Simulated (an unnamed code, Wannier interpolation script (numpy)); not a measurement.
# Berry curvature and Hall response of 1T ReFI monolayer, part 2 of 2

Wanted: a Wannier model of 1T ReFI monolayer with spin–orbit coupling, checked against the run, and its Hall response.

unnamed code; PBE, plane waves, spinors with spin–orbit coupling; Wannier interpolation.

So far. Step 7 (Berry-phase sums): On the meshes from coarse to fine the spin Hall component z:xy at 300 K reads -0.532, -0.533 and -0.533 (hbar/e) e²/h. The last step changes it by under 1 %, so at the Fermi energy the sum has settled for this model.

### Step 7. Berry-phase sums (continued)

T = 300 K, mesh [164, 164, 1]. Spin Hall conductivity, z:xy against shift of the Fermi energy, zero at the neutral filling:

shift of the Fermi energy (eV), spin Hall conductivity, z:xy ((hbar/e) e²/h) and a bar from the least value:
```
    -1.50     -0.041 ###############
    -1.40     -0.087 ##############
    -1.35     -0.058 ###############
    -1.25      0.219 ####################
    -1.20      0.444 ########################
    -1.10      0.619 ############################
    -1.00     -0.149 #############
    -0.95     -0.370 #########
    -0.85     -0.673 ###
    -0.75     -0.805 
    -0.70     -0.615 ####
    -0.60     -0.201 ############
    -0.55     -0.064 ###############
    -0.45     -0.089 ##############
    -0.35     -0.321 #########
    -0.30     -0.402 ########
    -0.20     -0.533 #####
    -0.10     -0.731 #
    -0.05     -0.681 ##
     0.00     -0.533 #####
     0.05     -0.358 #########
     0.10     -0.170 ############
     0.20      0.079 #################
     0.30      0.028 ################
     0.35      0.002 ################
     0.45     -0.010 ################
     0.55     -0.036 ###############
     0.60     -0.048 ###############
     0.70     -0.052 ###############
     0.75     -0.052 ###############
     0.85     -0.050 ###############
     0.95     -0.066 ##############
     1.00     -0.084 ##############
     1.10      0.105 ##################
     1.20      0.310 ######################
     1.25      0.354 #######################
     1.35      0.479 #########################
     1.40      0.725 ##############################
     1.50      0.575 ###########################
```

Sign(Ω) log10(1 + |Ω|/Å²), Ω along z of the filled states over k along [1.0, 0.0, 0.0] and k along [0.0, 1.0, 0.0].

Ten even steps from '0' (-1.24) to '9' (1.54), each cell a mean:
```
554422343323455565556666655555
555543344433455556546677765555
555554444443445555445788876555
555556544444455555456689998765
666679765444457876666678998776
666779976544457898766667787776
667778844444444457777666666666
566777744444444444577766555555
555677744444444444447776555555
555579844444444444444797555555
555559964444444444444499655555
555546776444444444444577655555
444544555544444444444455554454
211333344444444444444444444333
200012344444444444444444444432
210201344444455444444554444443
321332234444457644444476544333
222333322333456997666898654332
211333321123455677777778654432
200433332102455556667766555554
420112221001355555566666555555
543212332212345555556666555555
```
Columns: k along [1.0, 0.0, 0.0] from -0.5 to 0.5; rows upwards: k along [0.0, 1.0, 0.0] from -0.5 to 0.5.

### Step 8. A second gauge

The Hall conductivity doesn't hang on the choice of functions if both span the same states, so a second set is a check.

Input file berry.in:

```
seed = w
model = tb_file
fermi_energy = 0.66497
temperature = 300
threads = 4
electrons = 21
moments = 0.000 -0.000 0.593  0.000 -0.000 0.049  0.000 0.000 0.011
meshes = 52 52 1  108 108 1
all_quantities = false
reduce_mesh = true
bands_file = bands.tsv
path = 0 0 0  0.5 0 0  0.33333333 0.33333333 0  0 0 0
check_window = 1.5
```

On the command line:

```sh
$ python berry.py berry.in
```

It took 1.6 s on 4 threads of Intel Xeon Platinum 8488C (Sapphire Rapids), shared host; peak memory 0.09 GiB.

This step gave:

* miss along the path near the Fermi energy, r.m.s.: 0.02748 eV
* total spread: 36.93 Å²

On the same mesh the Hall value goes from -0.962 to -0.792 e²/h, a change of 18 %, so this choice matters. The Nernst value goes from -1.4 to -0.59 nA/K.

### Step 9. A variant

One choice of the model is changed to see whether the results hang on it: a narrow outer window.

Changes to berry.in since step 8:

```diff
@@ -1,3 +1,3 @@
 seed = w
-model = tb_file
+model = projections
 fermi_energy = 0.66497
@@ -8,4 +8,9 @@
 meshes = 52 52 1  108 108 1
-all_quantities = false
 reduce_mesh = true
+frozen_window = -23.15 2.91
+subspace_iterations = 15
+spread_steps = 150
+start = atomic
+broadening = 0.2
+outer_window = -23.15 4.94
 bands_file = bands.tsv
```

On the command line:

```sh
$ python berry.py berry.in
```

Elapsed: 4.8 s, on 4 threads; peak memory 0.1 GiB.

Read from the output:

- gauge-invariant spread: 35.80 Å²
- miss along the path near the Fermi energy, r.m.s.: 0.02789 eV
- miss along the path near the Fermi energy, largest: 0.1113 eV
- total spread: 45.31 Å²

On the same mesh the Hall value goes from -0.962 to -0.628 e²/h, a change of 35 %, so this choice matters. The Nernst value goes from -1.4 to -1.1 nA/K.

### Step 10. Another try

One choice of the model is changed to see whether the results hang on it: neither subspace iterations nor spread descent (projections alone).

Changes to berry.in since step 9:

```diff
@@ -9,8 +9,8 @@
 reduce_mesh = true
+outer_window = -23.15 10.28
 frozen_window = -23.15 2.91
-subspace_iterations = 15
-spread_steps = 150
 start = atomic
 broadening = 0.2
-outer_window = -23.15 4.94
+spread_steps = 0
+subspace_iterations = 0
 bands_file = bands.tsv
```

On the command line:

```sh
$ python berry.py berry.in
```

Elapsed: 2.9 s, on 4 threads; peak memory 0.1 GiB.

This step gave:

```yaml
gauge_invariant_spread: 33.19 Å²
miss_along_the_path_near_the_fermi_energy_r_m_s: 0.02051 eV
miss_along_the_path_near_the_fermi_energy_largest: 0.1016 eV
total_spread: 43.28 Å²
```

On the same mesh the Hall value goes from -0.962 to -0.901 e²/h, a change of 6.3 %. The Nernst value goes from -1.4 to -1.1 nA/K.

### Step 11. Results

- state: ferromagnetic
- anomalous Hall conductivity at 300 K, σ_xy: -0.961 e²/h
- anomalous Nernst conductivity at 300 K: -1.4 nA/K, in doubt
- spin Hall conductivity z:xy (spin:current,field) at 300 K: -0.533 (hbar/e) e²/h
- Wannier functions: 28, miss along the path 18 meV r.m.s. near the Fermi energy
- direct gap above the lowest 29 bands: open
- Chern numbers of the planes: 2

At 300 K the intrinsic Hall conductivity of the sheet is -0.961 e²/h (in doubt, see below). The spin Hall conductivity z:xy is -0.533 (hbar/e) e²/h. Within ±1.0 eV this spin Hall component is largest in size, about -0.81, with the Fermi energy shifted by -0.80 eV; away from zero shift the mesh wasn't checked. A finite Chern number means a quantised Hall conductance where the Fermi energy lies in the gap. But these bands overlap the next ones in energy by 0.44 eV, so the system conducts: the index belongs to the lowest 29 bands, and no quantised response follows. A mesh can miss a narrow touching and give a false number, so a finite value wants a check on a finer mesh. Semilocal functionals can invert narrow gaps falsely. Two sets of Wannier functions give Hall values 18 % apart on the same mesh. In doubt: the Hall value (on a common mesh another Wannier model of this state gives -0.628 against -0.962 for one component) and the Nernst value (on a common mesh another Wannier model of this state gives -0.59 against -1.39 for one component). A shift of the Fermi energy by ±0.1 eV moves the largest component between -1.15 and -0.351 e²/h, so doping, disorder or another functional can change it much. The curvature on the map reaches about 65 Å². In the results only the spin Hall component with the spin along the moments is given; where spin–orbit splittings are small, it also hangs on the damping of close pairs (0.02 eV here). Only the intrinsic part is computed; wherever there are carriers, scattering adds side-jump and skew parts of either sign. The typed magnetic state was kept; it was not shown to be the lowest, and a real sample may order otherwise. Without a Hubbard U, semilocal functionals describe the d shells of such compounds poorly.

[Logs and program files are shortened in this print: banners, set-up blocks, solver, clock and traceback lines can be left out without a mark of their own.]

[Logs are printed without paths, hosts, clocks, repeated set-up lines and the standing remarks that a program may print on its own settings, such as how far it seeks lower states.]

[Hosts, paths, dates, database ids (printed as entryN), source tags and the programs' standing remarks are cut or masked in the printed files.]

[Where a cell is said to come from a database of computed structures, the database is the Materials Project.]

[Lattice constants of own cells that a recipe calls measured were typed without a cited source.]
